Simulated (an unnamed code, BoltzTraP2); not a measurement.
# Sr2SeO (invented, started as CuAu-ordered zincblende): deformation potentials from strained cells

Wanted: volume and shear deformation potentials of Sr2SeO (invented, started as CuAu-ordered zincblende), with elastic constants from the same runs. The cell was relaxed beforehand at this level; its volume lies 32.1 % under that of the starting entry.

Calculated with the unnamed code; DFT LDA, scalar-relativistic, plane waves, PAW.

### Step 1. The starting structure

It takes space group P-4m2 (No. 115, tetragonal). Conventional cell: a = 4.831 Å, b = 4.831 Å, c = 4.060 Å, α = 90.00°, β = 90.00°, γ = 90.00°. O has 4 Sr at 2.42 Å nearest. Nearest to Se lie 8 Sr at 3.15 to 3.16 Å. Nearest to Sr lie 2 O at 2.42 Å and 4 Se at 3.15 to 3.16 Å. Farther neighbours and most contacts between anions are not listed.

### Step 2. Tight relaxation

The runs that follow take small differences, which need a base closer to rest than an ordinary relaxation gives.

input.yaml reads:

```yaml
crystal:
  lattice:
    - [4.8314767782, 0.0, 0.0]
    - [0.0, 4.8314767782, 0.0]
    - [0.0, 0.0, 4.0602293591]
  atoms:
    - { symbol: O, position: [0.0, 0.0, 0.0] }
    - { symbol: Se, position: [0.5, 0.5, 0.5] }
    - { symbol: Sr, position: [0.0, 0.5, 0.001549228] }
    - { symbol: Sr, position: [0.5, 0.0, 0.998450772] }
kpoints:
  mp_grid: { grid: [6, 6, 8] }
hamiltonian:
  xc: lda
scf:
  occupations: { method: fixed }
output:
  forces: true
  stress: true
  eigenvalues: true
  write_density: true
  write_potential: true
  elf: true
  volumetric_format: npy
relax:
  adjacent_minimum: "off"
  f_tol: 0.001
  max_steps: 60
  cell: { stress_tol: 0.01 }
```

Started as:

```sh
dft run input.yaml --threads 2 --pin off --max-ram 5120MiB --backend cpu --events-out ev --progress --plain --runs-dir out
```

Numbers of over 12 decimals in the logs are rounded to 6 here.

The program printed:

```text
Engine: dft, x86_64-unknown-linux-gnu
Pseudopotentials: kind: paw
Pseudopotential: O, paw, valence charge 6, recommended cutoff 420 eV (normal), O.paw
Pseudopotential: Se, paw, valence charge 16, recommended cutoff 420 eV (normal), Se.paw
Pseudopotential: Sr, paw, valence charge 10, recommended cutoff 420 eV (normal), Sr.paw
Functional definition: SPW92
  exchange = slater_x
  correlation = pw_c
[...]
F+E_penalty+E_count = -12833.61747145 eV   max|allowed force component| = 1.810e-5 eV/Å   (the final SCF, on the basis selected at the relaxed cell)
  cell:  # Å, volume = 94.7585 Å³
    - [4.832706, 0, 1.9903633945382267e-19]
    - [0, 4.832706, 0]
    - [1.6726421880460327e-19, 0, 4.057302]
  atoms:
    - { symbol: O, position: [0, 0, 0] }
    - { symbol: Se, position: [0.5, 0.5, 0.5] }
    - { symbol: Sr, position: [0, 0.5, -6.992904260324474e-5] }
    - { symbol: Sr, position: [0.5, 0, 1.000070] }
[key lines of the parts left out:]
SCF converged after 5 iterations
Free energy (F): -12833.617471 eV
Fermi energy:    7.073540 eV
P = ⅓ Tr σ = 0.0064 GPa (0.064 kbar)
```

It took 27 s on 2 threads of Intel Xeon Platinum 8559C (Emerald Rapids), shared host; peak memory 0.47 GiB.

Relaxation path:

```csv
step,energy less that of the first step (eV),largest force component (eV/Å),pressure (GPa),volume (Å³)
1,0.0000,0.0003,0.02,94.78
2,0.0000,0.0004,-0.02,94.78
3,0.0000,0.0004,0.00,94.77
4,0.0000,0.0004,0.00,94.77
5,0.0000,0.0001,0.00,94.77
6,0.0000,0.0000,0.01,94.76
7*,0.0000,0.0000,0.01,94.76
```

Relaxation steps marked * repeat the geometry before them on a plane-wave basis chosen anew for their cell, so energy and pressure can jump there.

The run keeps the 8 symmetry operations that it works with, so distortions that break them were not tested.

```csv
cell as run,before,after,change
a (Å),4.831,4.833,+0.0 %
b (Å),4.831,4.833,+0.0 %
c (Å),4.060,4.057,-0.1 %
volume (Å³/atom),23.69,23.69,-0.0 %
```

The relaxed structure:

```cif
data_structure
_symmetry_space_group_name_H-M 'P 1'
_symmetry_Int_Tables_number 1
_cell_length_a 4.8327
_cell_length_b 4.8327
_cell_length_c 4.0573
_cell_angle_alpha 90.000
_cell_angle_beta 90.000
_cell_angle_gamma 90.000
_cell_volume 94.76
loop_
_atom_site_label
_atom_site_type_symbol
_atom_site_fract_x
_atom_site_fract_y
_atom_site_fract_z
_atom_site_occupancy
O1 O 0.00000 0.00000 0.00000 1
Se2 Se 0.50000 0.50000 0.50000 1
Sr3 Sr 0.00000 0.50000 0.99993 1
Sr4 Sr 0.50000 0.00000 0.00007 1
```

This step gave:

* free energy: -12833.6175 eV
* pressure: 0.006351 GPa
* energy per atom: -3208.4044 eV
* volume per atom: 23.69 Å³
* VBM k: 0, 0, 0
* CBM k: 0, 0, 0
* gap on the ground-state mesh: 1.595 eV
* direct gap on the ground-state mesh: 1.595 eV

The cell shrank by 0.0 % in volume. From the first step to the last the energy fell by 0.000 eV, across changes of basis, and the largest move was 0.007 Å (Sr4 and 1 other atom alike).

### Step 3. Effective masses

The curvature is taken from levels at small steps around each extremum, in 13 directions and at two step lengths.

input.yaml reads:

```yaml
crystal:
  lattice:
    - [4.8327060854, 0.0, 0.0]
    - [0.0, 4.8327060854, 0.0]
    - [0.0, 0.0, 4.0573022502]
  atoms:
    - { symbol: O, position: [0.0, 0.0, 0.0] }
    - { symbol: Se, position: [0.5, 0.5, 0.5] }
    - { symbol: Sr, position: [0.0, 0.5, -6.9929e-05] }
    - { symbol: Sr, position: [0.5, 0.0, 1.000069929] }
kpoints:
  mp_grid: { grid: [6, 6, 8] }
hamiltonian:
  xc: lda
scf:
  occupations: { method: gaussian, width: 0.01 }
  n_extra_bands: 10
output:
  eigenvalues: true
  eigenstates:
    kpoints:
      - [0.0, 0.0, 0.0]
      - [0.006153192, 0.0, 0.0]
      - [0.0, 0.006153192, 0.0]
      - [0.0, 0.0, 0.005165918]
      - [0.004350964, 0.004350964, 0.0]
      - [0.004350964, -0.004350964, 0.0]
      - [0.004350964, 0.0, 0.003652855]
      - [0.004350964, 0.0, -0.003652855]
      [... 151 more points cut here ...]
checkpoint:
  read: start.run
  write: ck
  compress: false
  write_wavefunctions: false
  write_every: 100000
```

The program printed:

```text
[...]
Crystal: 4 atoms, lattice volume = 94.758 Å³
Basis set: ecut = 420 eV, 1865 PW (Γ)
Bands: 31, of which v1, the nominal top of the filled ones, is band 21 counted from 1 (20 counted from 0)
Symmetry: 8 space group operations
[...]
k-points: 50 of 288 (time reversal used)
[...]
--- Band table (eV; the first three rows and the last of 50) ---
  k-point 0: bands = [... 17 lower, 6.4138, 6.9934, 7.0735, 7.0735, 8.6687, 9.8450, 9.9273, 10.3561, ... 6 higher]
  k-point 1: bands = [... 17 lower, 5.8647, 6.8234, 7.0574, 7.0574, 9.1931, 9.9893, 10.5897, 10.6672, ... 6 higher]
  k-point 2: bands = [... 17 lower, 5.5537, 6.5661, 7.0390, 7.0390, 10.1504, 10.2294, 11.5657, 12.0805, ... 6 higher]
  k-point 49: bands = [... 17 lower, 5.2081, 5.5147, 5.8278, 5.8278, 10.5518, 10.5518, 11.6967, 12.6665, ... 6 higher]
[key lines of the parts left out:]
SCF converged after 3 iterations
Free energy (F): -12833.617471 eV
Fermi energy:    7.871143 eV
```

Wall time 17 s (2 threads); peak memory 0.54 GiB; 34 s of CPU time.

Numbers from this step:

```yaml
gap: 1.595 eV
least_direct_gap_at_the_extrema: 1.595 eV
```

Principal masses from central differences at 0.008 and 0.03 1/Å; none where several bands meet, where no mass tensor could be fitted or where the gap at the point is too small for a parabola. Band extrema:

```csv
band,point,k1,k2,k3,valleys in the zone,degeneracy,E - E_VBM (eV),direct gap there (eV),m1 (m_e),m2 (m_e),m3 (m_e),DOS mass of one valley (m_e),conductivity mass (m_e),non-parabolicity (1/eV)
conduction,Γ,0,0,0,1,1,1.595,1.595,0.199,0.608,0.608,0.419,0.361,-
valence,Γ,0,0,0,1,2,0,1.595,-,-,-,-,-,-
valence,Z,0,0,-0.5,1,2,-0.0384,3.379,-,-,-,-,-,-
```

The refined gap is 1.595 eV, within a few meV of the value on the ground-state mesh.

### Step 4. Strained cell: uniform, +0.5 %

Uniform scaling of the cell gives the volume potentials and the stiffness against it.

The cell differs from the one that the last finished run ended in (a 4.833 → 4.857 Å, b 4.833 → 4.857 Å, c 4.057 → 4.078 Å).

input.yaml reads:

```yaml
crystal:
  lattice:
    - [4.8568696159, 0.0, 0.0]
    - [0.0, 4.8568696159, 0.0]
    - [0.0, 0.0, 4.0775887615]
  atoms:
    - { symbol: O, position: [0.0, 0.0, 0.0] }
    - { symbol: Se, position: [0.5, 0.5, 0.5] }
    - { symbol: Sr, position: [0.0, 0.5, -6.9929e-05] }
    - { symbol: Sr, position: [0.5, 0.0, 1.000069929] }
kpoints:
  mp_grid: { grid: [6, 6, 6] }
hamiltonian:
  xc: lda
scf:
  occupations: { method: gaussian, width: 0.01 }
  n_extra_bands: 8
output:
  forces: true
  stress: true
  eigenvalues: true
  eigenstates: { kpoints: [[0.0, 0.0, 0.0], [0.0, 0.0, 0.0]] }
  write_potential: true
  volumetric_format: npy
relax:
  adjacent_minimum: "off"
  f_tol: 0.002
  max_steps: 30
```

The program printed:

```text
[...]
--- Relaxed structure (2 steps of the walk, 2 accepted, 0 SCFs on fresh bases) ---
  F+E_penalty+E_count = -12833.61284281 eV   max|allowed force component| = 1.321e-5 eV/Å
  atoms:
    - { symbol: O, position: [0.0, 0.0, 0.0] }
    - { symbol: Se, position: [0.5, 0.5, 0.500000] }
    - { symbol: Sr, position: [0.0, 0.5, -6.992899999999999e-5] }
    - { symbol: Sr, position: [0.5, 0.0, 1.000070] }
[key lines of the parts left out:]
SCF converged after 3 iterations
Free energy (F): -12833.612843 eV
Fermi energy:    7.717844 eV
P = ⅓ Tr σ = -0.9069 GPa (-9.069 kbar)
```

Elapsed: 6.4 s, on 2 threads; peak memory 0.46 GiB; 12 s of CPU time.

No atom moved by 0.005 Å in the relaxation.

From the run's Fermi level; bands 1 to 21 are filled. Levels at the listed points:

```csv
k1,k2,k3,band 19 (eV),band 20 (eV),band 21 (eV),band 22 (eV),band 23 (eV),band 24 (eV)
0,0,0,-0.8693,-0.8177,-0.8177,0.8177,1.883,2.057
0,0,0,-0.8693,-0.8177,-0.8177,0.8177,1.883,2.057
```

The pressure is -0.91 GPa.

### Step 5. Strained cell: uniform, -0.5 %

The opposite sign, so that central differences cancel the even orders.

The cell differs from the one that the last finished run ended in (a 4.857 → 4.809 Å, b 4.857 → 4.809 Å, c 4.078 → 4.037 Å).

input.yaml: that of step 4 with these lines changed.

```diff
@@ -2,5 +2,5 @@
   lattice:
-    - [4.8568696159, 0.0, 0.0]
-    - [0.0, 4.8568696159, 0.0]
-    - [0.0, 0.0, 4.0775887615]
+    - [4.808542555, 0.0, 0.0]
+    - [0.0, 4.808542555, 0.0]
+    - [0.0, 0.0, 4.037015739]
   atoms:
```

The program printed:

```text
[...]
Crystal: 4 atoms, lattice volume = 93.344 Å³
Basis set: ecut = 420 eV, 1833 PW (Γ)
Bands: 29, of which v1, the nominal top of the filled ones, is band 21 counted from 1 (20 counted from 0)
Symmetry: 8 space group operations
[...]
k-points: 40 of 216 (time reversal used)
[...]
--- Relaxed structure (2 steps of the walk, 2 accepted, 0 SCFs on fresh bases) ---
  F+E_penalty+E_count = -12833.61252332 eV   max|allowed force component| = 2.075e-5 eV/Å
  atoms:
    - { symbol: O, position: [0.0, 0.0, 0.0] }
    - { symbol: Se, position: [0.5, 0.5, 0.5] }
    - { symbol: Sr, position: [0.0, 0.5, -6.992900000000001e-5] }
    - { symbol: Sr, position: [0.5, 0.0, 1.000069929] }
[key lines of the parts left out:]
SCF converged after 3 iterations
Free energy (F): -12833.612523 eV
Fermi energy:    8.027716 eV
P = ⅓ Tr σ = 0.9917 GPa (9.917 kbar)
```

The job ended after 7.1 s (2 threads; peak memory 0.44 GiB; 13 s of CPU time).

Hardly anything moved in the relaxation; the energy changed by under 0.2 meV an atom.

From the run's Fermi level; bands 1 to 21 are filled. Levels at the listed points:

```csv
k1,k2,k3,band 19 (eV),band 20 (eV),band 21 (eV),band 22 (eV),band 23 (eV),band 24 (eV)
0,0,0,-0.8864,-0.7765,-0.7765,0.7764,2.054,2.067
0,0,0,-0.8864,-0.7765,-0.7765,0.7764,2.054,2.067
```

The pressure is 0.99 GPa.

### Step 6. Strained cell: along x, +0.5 %

A stretch along x gives the potentials and stresses for that axis.

The cell differs from the one that the last finished run ended in (a 4.809 → 4.857 Å, b 4.809 → 4.833 Å, c 4.037 → 4.057 Å).

input.yaml: that of step 5 with these lines changed.

```diff
@@ -2,5 +2,5 @@
   lattice:
-    - [4.808542555, 0.0, 0.0]
-    - [0.0, 4.808542555, 0.0]
-    - [0.0, 0.0, 4.037015739]
+    - [4.8568696159, 0.0, 0.0]
+    - [0.0, 4.8327060854, 0.0]
+    - [0.0, 0.0, 4.0573022502]
   atoms:
```

The program printed:

```text
[...]
Crystal: 4 atoms, lattice volume = 95.232 Å³
Basis set: ecut = 420 eV, 1869 PW (Γ)
Bands: 29, of which v1, the nominal top of the filled ones, is band 21 counted from 1 (20 counted from 0)
Symmetry: 4 space group operations
[...]
k-points: 64 of 216 (time reversal used)
[...]
k-point 63: bands = [... 17 lower, 5.1488, 5.4841, 5.7730, 5.7749, 10.4572, 10.5226, 11.6298, 12.5858, ... 4 higher]
--- Relaxed structure (2 steps of the walk, 2 accepted, 0 SCFs on fresh bases) ---
  F+E_penalty+E_count = -12833.61582272 eV   max|allowed force component| = 4.406e-5 eV/Å
  atoms:
    - { symbol: O, position: [0.0, 0.0, 0.0] }
    - { symbol: Se, position: [0.5, 0.500000, 0.5] }
    - { symbol: Sr, position: [0.0, 0.500000, -6.9929e-5] }
    - { symbol: Sr, position: [0.5, 0.0, 1.000069929] }
[key lines of the parts left out:]
SCF converged after 2 iterations
Free energy (F): -12833.615823 eV
Fermi energy:    7.830916 eV
P = ⅓ Tr σ = -0.3561 GPa (-3.561 kbar)
```

Run time: 9.2 s. Hardware: 2 threads; peak memory 0.48 GiB; 18 s of CPU time.

No atom moved by 0.005 Å in the relaxation.

From the run's Fermi level; bands 1 to 21 are filled. Levels at the listed points:

```csv
k1,k2,k3,band 19 (eV),band 20 (eV),band 21 (eV),band 22 (eV),band 23 (eV),band 24 (eV)
0,0,0,-0.8765,-0.83,-0.798,0.798,1.938,2.045
0,0,0,-0.8765,-0.83,-0.798,0.798,1.938,2.045
```

### Step 7. Strained cell: along x, -0.5 %

The opposite sign, so that central differences cancel the even orders.

The cell differs from the one that the last finished run ended in (a 4.857 → 4.809 Å).

input.yaml: that of step 6 with these lines changed.

```diff
@@ -2,3 +2,3 @@
   lattice:
-    - [4.8568696159, 0.0, 0.0]
+    - [4.808542555, 0.0, 0.0]
     - [0.0, 4.8327060854, 0.0]
```

The program printed:

```text
[...]
Crystal: 4 atoms, lattice volume = 94.285 Å³
Basis set: ecut = 420 eV, 1857 PW (Γ)
Bands: 29, of which v1, the nominal top of the filled ones, is band 21 counted from 1 (20 counted from 0)
Symmetry: 4 space group operations
[...]
k-points: 64 of 216 (time reversal used)
[...]
k-point 63: bands = [... 17 lower, 5.2692, 5.5452, 5.8823, 5.8841, 10.5808, 10.6477, 11.7635, 12.7470, ... 4 higher]
--- Relaxed structure (2 steps of the walk, 2 accepted, 0 SCFs on fresh bases) ---
  F+E_penalty+E_count = -12833.61574929 eV   max|allowed force component| = 3.455e-5 eV/Å
  atoms:
    - { symbol: O, position: [0.0, 0.0, 0.0] }
    - { symbol: Se, position: [0.5, 0.5, 0.5] }
    - { symbol: Sr, position: [0.0, 0.5, -6.9929e-5] }
    - { symbol: Sr, position: [0.5, 0.0, 1.000069929] }
[key lines of the parts left out:]
SCF converged after 4 iterations
Free energy (F): -12833.615749 eV
Fermi energy:    7.928357 eV
P = ⅓ Tr σ = 0.3897 GPa (3.897 kbar)
```

It took 9.9 s on 2 threads; peak memory 0.49 GiB; 19 s of CPU time.

No atom moved by 0.005 Å in the relaxation.

From the run's Fermi level; bands 1 to 21 are filled. Levels at the listed points:

```csv
k1,k2,k3,band 19 (eV),band 20 (eV),band 21 (eV),band 22 (eV),band 23 (eV),band 24 (eV)
0,0,0,-0.8955,-0.8138,-0.7802,0.7802,1.992,2.051
0,0,0,-0.8955,-0.8138,-0.7802,0.7802,1.992,2.051
```

(Continued in part 2 of 2.)

[Launcher and loader lines and one remark on files are left out of these logs.]

[Logs are printed without paths, hosts, clocks, repeated set-up lines and the standing remarks that a program may print on its own settings, such as how far it seeks lower states.]

[Hosts, paths, dates, database ids (printed as entryN), source tags and the programs' standing remarks are cut or masked in the printed files.]
